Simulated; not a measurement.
# What BeBrF (built on the sites of a database entry of BaBrF) distorts into, part 2 of 3

Wanted: the energy along a soft mode of BeBrF (built on the sites of a database entry of BaBrF) and the structure at the end.

DFT PBEsol, scalar-relativistic, plane waves, PAW.

So far, highest frequency on the path or at a solved wavevector (cm⁻¹): step 2 (the dispersion) 638. Also lowest frequency on the path (cm⁻¹): step 2 -348.

The structure was built from a prototype and need not be the compound's stable phase.

### 4. The mode frozen in, largest atomic shift 0.6 Å

The atoms are moved along the unstable eigenvector, the largest shift by 0.6 Å, with the cell fixed.

The input, input.yaml:

```yaml
crystal:
  lattice:
    - [3.2443410384, 0.0, 0.0]
    - [0.0, 3.2443410384, 0.0]
    - [0.0, 0.0, 8.2784535916]
  atoms:
    - { symbol: Be, position: [0.6307704904, -0.1307704904, 0.1226424927] }
    - { symbol: Be, position: [-0.1307704904, 0.6307704904, 0.8773575073] }
    - { symbol: Br, position: [0.5076070759, -0.0076070759, 0.7050946705] }
    - { symbol: Br, position: [-0.0076070759, 0.5076070759, 0.2949053295] }
    - { symbol: F, position: [-0.0131572248, -0.0131572248, 0.0] }
    - { symbol: F, position: [0.5131572248, 0.5131572248, 0.0] }
kpoints:
  mp_grid: { grid: [8, 8, 4] }
hamiltonian:
  xc: pbesol
scf:
  occupations: { method: gaussian, width: 0.02 }
output:
  forces: true
  stress: true
  eigenvalues: true
```

Launch:

```console
$ dft run input.yaml --threads 8 --pin off --max-ram 14336MiB --backend cpu --events-out ev --progress --plain --runs-dir out
```

Numbers of over 12 decimals in the logs are rounded to 6 here.

The program printed:

```text
[...]
Crystal: 6 atoms, lattice volume = 87.137 Å³
Basis set: ecut = 420 eV, 1707 PW (Γ), exchange–correlation on 48×48×120 points (8 copies of the dense FFT grid, shifted against one another)
Bands: 22, of which v1, the nominal top of the filled ones, is band 16 counted from 1 (15 counted from 0)
Symmetry: 4 space group operations
[...]
k-points: 78 of 256
[...]
k-point 0: bands = [... 12 lower, 4.4166, 4.5747, 4.8348, 4.8536, 8.0294, 8.1226, 11.2269, 12.0148, ... 1 higher]
  k-point 1: bands = [... 12 lower, 4.3935, 4.5662, 4.7554, 4.9361, 8.0433, 8.3156, 11.1629, 11.6977, ... 1 higher]
  k-point 2: bands = [... 12 lower, 4.3700, 4.5658, 4.7198, 4.9748, 8.0574, 8.5169, 11.1343, 11.3238, ... 1 higher]
  k-point 77: bands = [... 12 lower, 1.5282, 1.9221, 3.6224, 3.7123, 6.9058, 7.2851, 11.7903, 12.0071, ... 1 higher]
[key lines of the parts left out:]
SCF converged after 7 iterations
Free energy (F): -7257.947500 eV
Fermi energy:    6.107820 eV
P = ⅓ Tr σ = 9.1698 GPa (91.698 kbar)
```

Elapsed: 0.8 s, on 8 threads of AMD EPYC 9R14 (Zen 4), shared host; peak memory 0.53 GiB; 4.9 s of CPU time.

Numbers from this step:

| Quantity | Value |
| --- | --- |
| pressure | 9.170 GPa |
| gap on the k-mesh | 1.596 eV |
| energy from the undistorted cell | -130.2 meV/atom |

The energy, extrapolated to zero smearing, is -130.18 meV/atom against the undistorted cell.

The run ends at a pressure of 9.17 GPa, with forces up to 1.4 eV/Å.

### 5. Energy along the mode, all amplitudes (two of the runs are shown above)

An imaginary frequency means negative curvature, so the energy should fall and then rise again as anharmonic terms take over.

Numbers from this step:

- depth at the lowest point sampled: 130.2 meV/atom
- largest atomic shift at that point: 0.6 Å

The energy from the parent by largest atomic shift:

```tsv
largest atomic shift (Å)	energy from the parent (meV/atom)
0.000	0
0.040	-0.991
0.080	-3.94
0.140	-11.9
0.220	-28.1
0.320	-55.2
0.450	-94.2
0.600	-130
```

Displacement at unit largest shift by atom:

```tsv
atom	x (Å)	y (Å)	z (Å)	size
Be1	0.707	-0.707	0.000	1.000
Be2	-0.707	0.707	0.000	1.000
Br3	0.041	-0.041	0.000	0.058
Br4	-0.041	0.041	0.000	0.058
F5	-0.071	-0.071	0.000	0.100
F6	0.071	0.071	0.000	0.100
```

The lowest of the steps tried is the last one, at 0.6 Å, 130 meV/atom below the parent; the bottom of the well need not coincide with a step.

### 6. Relaxation from the frozen mode

Starting from the lowest point found, all atoms and the cell are let go, so that strain and other modes of the same symmetry can join in.

input.yaml, as its differences from that of step 4:

```diff
@@ -17,3 +17,3 @@
 scf:
-  occupations: { method: gaussian, width: 0.02 }
+  occupations: { method: fixed }
 output:
@@ -22 +22,6 @@
   eigenvalues: true
+relax:
+  adjacent_minimum: "off"
+  f_tol: 0.002
+  max_steps: 120
+  cell: { stress_tol: 0.03 }
```

The program printed:

```text
[...]
Crystal: 6 atoms, lattice volume = 87.137 Å³
Basis set: ecut = 420 eV, 1707 PW (Γ), exchange–correlation on 48×48×120 points (8 copies of the dense FFT grid, shifted against one another)
Bands: 22, of which v1, the nominal top of the filled ones, is band 16 counted from 1 (15 counted from 0)
Symmetry: 4 space group operations
[...]
k-points: 78 of 256
[...]
SCF iter   1: F=—  HF=-7257.995171 eV  |F-HF|=—  |Δ(HF+E_count)|=         —  Δρ=1.26e-2  dr2=1.78e-1  ethr=1.77e-3  ⟨swp⟩=6.5  Hψ=8811  notcnv=0  defer=312
[...]
SCF iter   7: F=-7257.947500 eV  HF=-7257.947500 eV  |F-HF|=7.83e-9  |Δ(HF+E_count)|=   1.85e-7  Δρ=2.94e-6  dr2=8.73e-9  ethr=3.13e-10  ⟨swp⟩=12.6  Hψ=10954  notcnv=0
SCF 1 converged in 7 iterations: F = -7257.947500 eV  dr2 = 8.73e-9
[...]
relax step   1: F+E_penalty+E_count = -7257.94750024 eV  Δ(F+E_penalty+E_count) = +0.000e0 eV  max|allowed force component| = 1.253e0 eV/Å  Δτ_max = 0.0000 Å  P = +9.170 GPa  Ω = 87.137 Å³  (7 SCF iters, dr2 threshold 1.00e-7 eV, accepted)
Crystal: 6 atoms, lattice volume = 94.189 Å³
Basis set: ecut = 420 eV, 1843 PW (Γ), exchange–correlation on 48×48×120 points (8 copies of the dense FFT grid, shifted against one another)
[...]
iter 1 solved again at ethr=1.19e-4 eV; its pass at ethr=3.10e-3 eV (dr2=3.79e-2 eV) is discarded
[...]
SCF iter   6: F=-7258.459715 eV  HF=-7258.459715 eV  |F-HF|=3.62e-8  |Δ(HF+E_count)|=   2.53e-7  Δρ=2.32e-5  dr2=5.32e-7  ethr=1.87e-9  ⟨swp⟩=11.2  Hψ=12168  notcnv=0
SCF 2 converged in 6 iterations: F = -7258.459715 eV  dr2 = 5.32e-7
[...]
relax step   2: F+E_penalty+E_count = -7258.45971458 eV  Δ(F+E_penalty+E_count) = -5.122e-1 eV  max|allowed force component| = 7.000e-1 eV/Å  Δτ_max = 0.0900 Å  P = +2.683 GPa  Ω = 94.189 Å³  energy of the carried Pulay correction = -1.216e-2 eV  (6 SCF iters, dr2 threshold 6.00e-7 eV, accepted)
Crystal: 6 atoms, lattice volume = 99.689 Å³
Basis set: ecut = 420 eV, 1961 PW (Γ), exchange–correlation on 48×48×120 points (8 copies of the dense FFT grid, shifted against one another)
[...]
SCF iter   7: F=-7258.868511 eV  HF=-7258.868511 eV  |F-HF|=2.30e-8  |Δ(HF+E_count)|=   9.08e-8  Δρ=6.31e-6  dr2=4.70e-8  ethr=1.87e-9  ⟨swp⟩=12.3  Hψ=11083  notcnv=0
SCF 3 converged in 7 iterations: F = -7258.868511 eV  dr2 = 4.70e-8
[...]
relax step   3: F+E_penalty+E_count = -7258.86851075 eV  Δ(F+E_penalty+E_count) = -4.088e-1 eV  max|allowed force component| = 5.642e-1 eV/Å  Δτ_max = 0.1605 Å  P = +0.002 GPa  Ω = 99.689 Å³  energy of the carried Pulay correction = -2.101e-2 eV  (7 SCF iters, dr2 threshold 6.00e-7 eV, accepted)
[... from here on, the SCF cycles and remarks between the steps are left out ...]
relax step   4: F+E_penalty+E_count = -7259.10850008 eV  Δ(F+E_penalty+E_count) = -2.400e-1 eV  max|allowed force component| = 1.299e0 eV/Å  Δτ_max = 0.1931 Å  P = -1.812 GPa  Ω = 104.125 Å³  energy of the carried Pulay correction = -2.779e-2 eV  (6 SCF iters, dr2 threshold 6.00e-7 eV, accepted)
relax step   5: F+E_penalty+E_count = -7259.28141056 eV  Δ(F+E_penalty+E_count) = -1.729e-1 eV  max|allowed force component| = 7.963e-1 eV/Å  Δτ_max = 0.1877 Å  P = -1.087 GPa  Ω = 102.102 Å³  energy of the carried Pulay correction = -2.474e-2 eV  (7 SCF iters, dr2 threshold 6.00e-7 eV, accepted)
relax step   6: F+E_penalty+E_count = -7259.39685187 eV  Δ(F+E_penalty+E_count) = -1.154e-1 eV  max|allowed force component| = 1.862e-1 eV/Å  Δτ_max = 0.2000 Å  P = -0.820 GPa  Ω = 106.354 Å³  energy of the carried Pulay correction = -3.107e-2 eV  (6 SCF iters, dr2 threshold 6.00e-7 eV, accepted)
relax step   7: F+E_penalty+E_count = -7259.42593940 eV  Δ(F+E_penalty+E_count) = -2.909e-2 eV  max|allowed force component| = 2.011e-1 eV/Å  Δτ_max = 0.0907 Å  P = +0.168 GPa  Ω = 108.638 Å³  energy of the carried Pulay correction = -3.436e-2 eV  (7 SCF iters, dr2 threshold 6.00e-7 eV, accepted)
relax step   8: F+E_penalty+E_count = -7259.42710666 eV  Δ(F+E_penalty+E_count) = -1.167e-3 eV  max|allowed force component| = 1.992e-1 eV/Å  Δτ_max = 0.0677 Å  P = -0.543 GPa  Ω = 108.970 Å³  energy of the carried Pulay correction = -3.483e-2 eV  (6 SCF iters, dr2 threshold 6.00e-7 eV, accepted)
relax step   9: F+E_penalty+E_count = -7259.43350616 eV  Δ(F+E_penalty+E_count) = -6.400e-3 eV  max|allowed force component| = 3.837e-2 eV/Å  Δτ_max = 0.0742 Å  P = -0.168 GPa  Ω = 109.075 Å³  energy of the carried Pulay correction = -3.498e-2 eV  (6 SCF iters, dr2 threshold 6.00e-7 eV, accepted)
relax step  10: F+E_penalty+E_count = -7259.43520469 eV  Δ(F+E_penalty+E_count) = -1.699e-3 eV  max|allowed force component| = 9.408e-3 eV/Å  Δτ_max = 0.0188 Å  P = +0.001 GPa  Ω = 108.595 Å³  energy of the carried Pulay correction = -3.430e-2 eV  (6 SCF iters, dr2 threshold 5.56e-7 eV, accepted)
relax step  11: F+E_penalty+E_count = -7259.43551231 eV  Δ(F+E_penalty+E_count) = -3.076e-4 eV  max|allowed force component| = 2.529e-3 eV/Å  Δτ_max = 0.0071 Å  P = +0.029 GPa  Ω = 108.461 Å³  energy of the carried Pulay correction = -3.411e-2 eV  (6 SCF iters, dr2 threshold 8.94e-9 eV, accepted)
relax step  12: F+E_penalty+E_count = -7259.43542173 eV  Δ(F+E_penalty+E_count) = +9.058e-5 eV  max|allowed force component| = 3.950e-4 eV/Å  Δτ_max = 0.0009 Å  P = +0.004 GPa  Ω = 108.535 Å³  energy of the carried Pulay correction = -3.422e-2 eV  (5 SCF iters, dr2 threshold 7.75e-9 eV, accepted)
relax step  13: F+E_penalty+E_count = -7259.64481782 eV  Δ(F+E_penalty+E_count) = -2.094e-1 eV  max|allowed force component| = 2.070e-2 eV/Å  Δτ_max = 0.0000 Å  P = +2.537 GPa  Ω = 108.535 Å³  stress off target by 4.05e0 GPa  SCF on the basis re-selected at this cell (its energy is not comparable with the rows above)  (9 SCF iters)
relax step  14: F+E_penalty+E_count = -7259.73215469 eV  Δ(F+E_penalty+E_count) = -8.734e-2 eV  max|allowed force component| = 3.639e-2 eV/Å  Δτ_max = 0.0084 Å  P = +1.669 GPa  Ω = 113.048 Å³  energy of the carried Pulay correction = -8.797e-3 eV  (6 SCF iters, dr2 threshold 6.00e-7 eV, accepted)
relax step  15: F+E_penalty+E_count = -7259.77688750 eV  Δ(F+E_penalty+E_count) = -4.473e-2 eV  max|allowed force component| = 7.999e-2 eV/Å  Δτ_max = 0.0488 Å  P = +0.393 GPa  Ω = 123.412 Å³  energy of the carried Pulay correction = -3.958e-2 eV  (7 SCF iters, dr2 threshold 6.00e-7 eV, accepted)
[...]
relax step  45: F+E_penalty+E_count = -7259.90281299 eV  Δ(F+E_penalty+E_count) = +4.751e-3 eV  max|allowed force component| = 2.633e-1 eV/Å  Δτ_max = 0.0122 Å  P = +0.535 GPa  Ω = 149.520 Å³  energy of the carried Pulay correction = -8.046e-4 eV  (7 SCF iters, dr2 threshold 3.20e-9 eV, rejected (line search))
relax step  46: F+E_penalty+E_count = -7259.90758129 eV  Δ(F+E_penalty+E_count) = -1.695e-5 eV  max|allowed force component| = 2.483e-3 eV/Å  Δτ_max = 0.0066 Å  P = -0.004 GPa  Ω = 150.140 Å³  energy of the carried Pulay correction = -1.442e-3 eV  (8 SCF iters, accepted)
relax step  47: F+E_penalty+E_count = -7259.90671638 eV  Δ(F+E_penalty+E_count) = +8.649e-4 eV  max|allowed force component| = 1.739e-1 eV/Å  Δτ_max = 0.0076 Å  P = +0.009 GPa  Ω = 149.737 Å³  energy of the carried Pulay correction = -1.028e-3 eV  (8 SCF iters, dr2 threshold 3.85e-10 eV, rejected (line search))
relax step  48: F+E_penalty+E_count = -7259.90790793 eV  Δ(F+E_penalty+E_count) = -3.266e-4 eV  max|allowed force component| = 7.073e-4 eV/Å  Δτ_max = 0.0020 Å  P = -0.000 GPa  Ω = 149.862 Å³  energy of the carried Pulay correction = -1.141e-3 eV  (8 SCF iters, accepted)
relax step  49: F+E_penalty+E_count = -7259.90983304 eV  Δ(F+E_penalty+E_count) = -1.925e-3 eV  max|allowed force component| = 9.660e-4 eV/Å  Δτ_max = 0.0000 Å  P = +0.013 GPa  Ω = 149.862 Å³  stress off target by 7.40e-2 GPa  SCF on the basis re-selected at this cell (its energy is not comparable with the rows above)  (7 SCF iters)
relax step  50: F+E_penalty+E_count = -7259.91069814 eV  Δ(F+E_penalty+E_count) = -8.651e-4 eV  max|allowed force component| = 4.592e-3 eV/Å  Δτ_max = 0.0100 Å  P = -0.000 GPa  Ω = 149.523 Å³  energy of the carried Pulay correction = +2.285e-4 eV  (7 SCF iters, dr2 threshold 1.37e-8 eV, accepted)
relax step  51: F+E_penalty+E_count = -7259.90897772 eV  Δ(F+E_penalty+E_count) = +1.720e-3 eV  max|allowed force component| = 9.598e-2 eV/Å  Δτ_max = 0.0203 Å  P = +0.268 GPa  Ω = 149.920 Å³  energy of the carried Pulay correction = -3.305e-4 eV  (7 SCF iters, dr2 threshold 3.42e-9 eV, rejected (line search))
relax step  52: F+E_penalty+E_count = -7259.91038965 eV  Δ(F+E_penalty+E_count) = +3.085e-4 eV  max|allowed force component| = 1.509e-3 eV/Å  Δτ_max = 0.0026 Å  P = +0.003 GPa  Ω = 149.897 Å³  energy of the carried Pulay correction = -2.299e-4 eV  (9 SCF iters, accepted)
relax step  53: F+E_penalty+E_count = -7259.91094776 eV  Δ(F+E_penalty+E_count) = -5.581e-4 eV  max|allowed force component| = 1.757e-3 eV/Å  Δτ_max = 0.0000 Å  P = +0.009 GPa  Ω = 149.897 Å³  stress off target by 5.74e-2 GPa  SCF on the basis re-selected at this cell (its energy is not comparable with the rows above)  (7 SCF iters)
relax step  54: F+E_penalty+E_count = -7259.91098429 eV  Δ(F+E_penalty+E_count) = -3.653e-5 eV  max|allowed force component| = 2.429e-3 eV/Å  Δτ_max = 0.0044 Å  P = +0.006 GPa  Ω = 150.103 Å³  energy of the carried Pulay correction = -3.158e-4 eV  (6 SCF iters, dr2 threshold 8.24e-9 eV, accepted)
relax step  55: F+E_penalty+E_count = -7259.90595593 eV  Δ(F+E_penalty+E_count) = +5.028e-3 eV  max|allowed force component| = 2.513e-1 eV/Å  Δτ_max = 0.0152 Å  P = -0.319 GPa  Ω = 150.175 Å³  energy of the carried Pulay correction = -4.729e-4 eV  (8 SCF iters, dr2 threshold 3.69e-10 eV, rejected (line search))
relax step  56: F+E_penalty+E_count = -7259.91072232 eV  Δ(F+E_penalty+E_count) = +2.620e-4 eV  max|allowed force component| = 4.461e-4 eV/Å  Δτ_max = 0.0056 Å  P = +0.001 GPa  Ω = 150.401 Å³  energy of the carried Pulay correction = -6.663e-4 eV  (8 SCF iters, accepted)
relax step  57: F+E_penalty+E_count = -7259.91157026 eV  Δ(F+E_penalty+E_count) = -8.479e-4 eV  max|allowed force component| = 5.687e-4 eV/Å  Δτ_max = 0.0000 Å  P = +0.006 GPa  Ω = 150.401 Å³  stress off target by 4.19e-2 GPa  SCF on the basis re-selected at this cell (its energy is not comparable with the rows above)  (7 SCF iters)
relax step  58: F+E_penalty+E_count = -7259.91161846 eV  Δ(F+E_penalty+E_count) = -4.820e-5 eV  max|allowed force component| = 1.469e-3 eV/Å  Δτ_max = 0.0037 Å  P = +0.003 GPa  Ω = 150.482 Å³  energy of the carried Pulay correction = -1.562e-4 eV  (7 SCF iters, dr2 threshold 4.39e-9 eV, accepted)
relax step  59: F+E_penalty+E_count = -7259.91183427 eV  Δ(F+E_penalty+E_count) = -2.158e-4 eV  max|allowed force component| = 1.476e-3 eV/Å  Δτ_max = 0.0000 Å  P = +0.004 GPa  Ω = 150.482 Å³  stress off target by 3.35e-2 GPa  SCF on the basis re-selected at this cell (its energy is not comparable with the rows above)  (6 SCF iters)
relax step  60: F+E_penalty+E_count = -7259.91183561 eV  Δ(F+E_penalty+E_count) = -1.341e-6 eV  max|allowed force component| = 2.088e-2 eV/Å  Δτ_max = 0.0062 Å  P = +0.028 GPa  Ω = 150.498 Å³  energy of the carried Pulay correction = -1.069e-4 eV  (7 SCF iters, dr2 threshold 2.81e-9 eV, accepted)
relax step  61: F+E_penalty+E_count = -7259.91170841 eV  Δ(F+E_penalty+E_count) = +1.272e-4 eV  max|allowed force component| = 7.778e-4 eV/Å  Δτ_max = 0.0054 Å  P = +0.006 GPa  Ω = 150.671 Å³  energy of the carried Pulay correction = -2.970e-4 eV  (5 SCF iters, dr2 threshold 2.72e-8 eV, accepted)
[...]
SCF iter   7: F=-7259.912097 eV  HF=-7259.912097 eV  |F-HF|=7.28e-12  |Δ(HF+E_count)|=  6.18e-11  Δρ=1.28e-7  dr2=1.30e-11  ethr=1.00e-12  ⟨swp⟩=14.7  Hψ=12923  notcnv=0
SCF 62 converged in 7 iterations: F = -7259.912097 eV  dr2 = 1.30e-11
relax step  62: F+E_penalty+E_count = -7259.91209710 eV  Δ(F+E_penalty+E_count) = -3.887e-4 eV  max|allowed force component| = 9.104e-4 eV/Å  Δτ_max = 0.0000 Å  P = +0.009 GPa  Ω = 150.671 Å³  stress off target by 2.94e-2 GPa  SCF on the basis re-selected at this cell (its energy is not comparable with the rows above)  (7 SCF iters)
[...]
SCF converged after 7 iterations
Free energy (F): -7259.912097 eV
[...]
Internal energy: -7259.912097 eV  (E = F + TS)
E sigma→0 (E₀):  -7259.912097 eV
Fermi energy:    -0.784726 eV
[...]
--- Forces (eV/Å), atoms counted from 1 ---
  atom   1  Be    -0.00021092     0.00021092    -0.00091044
  atom   2  Be     0.00021092    -0.00021092     0.00091044
  atom   3  Br    -0.00040700     0.00040700    -0.00075003
  atom   4  Br     0.00040700    -0.00040700     0.00075003
  atom   5  F     -0.00020393    -0.00020393     0.00000000
  atom   6  F      0.00020393     0.00020393     0.00000000
  max |Σ_I F_I| component: 2.17e-19 eV/Å
--- Stress (GPa, compression-positive) ---
        0.010880      -0.016765       0.004782
       -0.016765       0.010880      -0.004782
        0.004762      -0.004762       0.004162
  P = ⅓ Tr σ = 0.0086 GPa (0.086 kbar)
--- Band table (eV; the first three rows and the last of 78) ---
  k-point 0: bands = [... 12 lower, -1.1218, -0.9930, -0.8837, -0.8629, 3.4605, 4.5178, 5.2029, 7.1232, ... 2 higher]
  k-point 1: bands = [... 12 lower, -1.1116, -1.0356, -0.9111, -0.8172, 3.6832, 4.5145, 5.1417, 6.6498, ... 2 higher]
  k-point 2: bands = [... 12 lower, -1.0989, -1.0649, -0.9401, -0.7847, 4.0090, 4.4535, 5.0603, 6.1140, ... 2 higher]
  k-point 77: bands = [... 12 lower, -1.5748, -1.5418, -1.4546, -1.3701, 5.0735, 5.2253, 7.0056, 7.1435, ... 2 higher]
--- Relaxed structure (52 steps of the walk, 46 accepted, 10 SCFs on fresh bases) ---
  F+E_penalty+E_count = -7259.91209710 eV   max|allowed force component| = 9.104e-4 eV/Å   (the final SCF, on the basis selected at the relaxed cell)
  cell:  # Å, volume = 150.6712 Å³
    - [4.265161, -0.568350, 0.018084]
    - [-0.568350, 4.265161, -0.018084]
    - [0.046144, -0.046144, 8.432532]
  atoms:
    - { symbol: Be, position: [0.816431, -0.316431, 0.117107] }
    - { symbol: Be, position: [-0.316431, 0.816431, 0.882893] }
    - { symbol: Br, position: [0.520253, -0.020253, 0.690988] }
    - { symbol: Br, position: [-0.020253, 0.520253, 0.309012] }
    - { symbol: F, position: [-0.037109, -0.037109, 0] }
    - { symbol: F, position: [0.537109, 0.537109, 0] }
```

Wall time 69 s (8 threads); peak memory 0.72 GiB.

Step by step (22 of 62):

```tsv
step	energy less that of the first step (eV)	largest force component (eV/Å)	pressure (GPa)	volume (Å³)
1	0.0000	1.2527	9.17	87.14
4	-1.1610	1.2987	-1.81	104.13
7	-1.4784	0.2011	0.17	108.64
10	-1.4877	0.0094	0.00	108.59
13*	-1.6973	0.0207	2.54	108.53
16	-1.8211	0.0346	-0.14	127.64
18	-1.8251	0.0153	0.00	126.65
21*	-1.9039	0.0083	0.66	126.80
24	-1.9102	0.0087	-0.01	140.96
27	-1.9099	0.0005	0.00	141.13
30	-1.9457	0.0073	0.00	146.77
33	-1.9454	0.0047	0.01	147.00
36*	-1.9564	0.0019	0.05	147.66
39	-1.9563	0.0726	0.10	148.96
42	-1.9566	0.0012	0.00	149.08
45	-1.9553	0.2633	0.54	149.52
47	-1.9592	0.1739	0.01	149.74
50	-1.9632	0.0046	0.00	149.52
53*	-1.9634	0.0018	0.01	149.90
56	-1.9632	0.0004	0.00	150.40
59*	-1.9643	0.0015	0.00	150.48
62*	-1.9646	0.0009	0.01	150.67
```

Relaxation steps marked * repeat the geometry before them on a plane-wave basis chosen anew for their cell, so energy and pressure can jump there. Other such steps can lie between the rows shown. Relaxation steps 31, 39, 45, 47, 51, 55 were tried and not accepted.

The run keeps the 4 symmetry operations that it works with, so distortions that break them were not tested.

```tsv
cell as run	before	after	change
a (Å)	3.244	4.303	+32.6 %
b (Å)	3.244	4.303	+32.6 %
c (Å)	8.278	8.433	+1.9 %
α (°)	90.00	90.59	+0.7 %
β (°)	90.00	89.41	-0.7 %
γ (°)	90.00	105.18	+16.9 %
volume (Å³/atom)	14.52	25.11	+72.9 %
```

The atoms that moved most (Å, as changes of fractional coordinates times the final cell):

```tsv
atom	dx	dy	dz	length
Be2	-0.897	0.897	0.040	1.269
Be1	0.897	-0.897	-0.040	1.269
Br3	0.060	-0.060	-0.118	0.146
Br4	-0.060	0.060	0.118	0.146
F5	-0.089	-0.089	0.000	0.125
F6	0.089	0.089	0.000	0.125
```

The relaxed structure:

```xyz
6
Lattice="4.2652 -0.5683 0.0181 -0.5683 4.2652 -0.0181 0.0461 -0.0461 8.4325" Properties=species:S:1:pos:R:3 pbc="T T T"
Be    3.6675   -1.8191    1.0080
Be   -1.7729    3.6213    7.4245
Br    2.2624   -0.4140    5.8366
Br   -0.3678    2.2162    2.5960
F    -0.1372   -0.1372    0.0000
F     1.9856    1.9856    0.0000
```

This step gave:

```yaml
pressure: 0.008641 GPa
gap_on_the_k_mesh: 4.245 eV
volume_per_atom: 25.11 Å³
```

The distorted start has space group C2/m; the relaxation ends in C2/m.

(Continued in part 3 of 3.)

[Logs are printed without paths, hosts, clocks, repeated set-up lines and the standing remarks that a program may print on its own settings, such as how far it seeks lower states.]

[Hosts, paths, dates, database ids (printed as entryN), source tags and the programs' standing remarks are cut or masked in the printed files.]
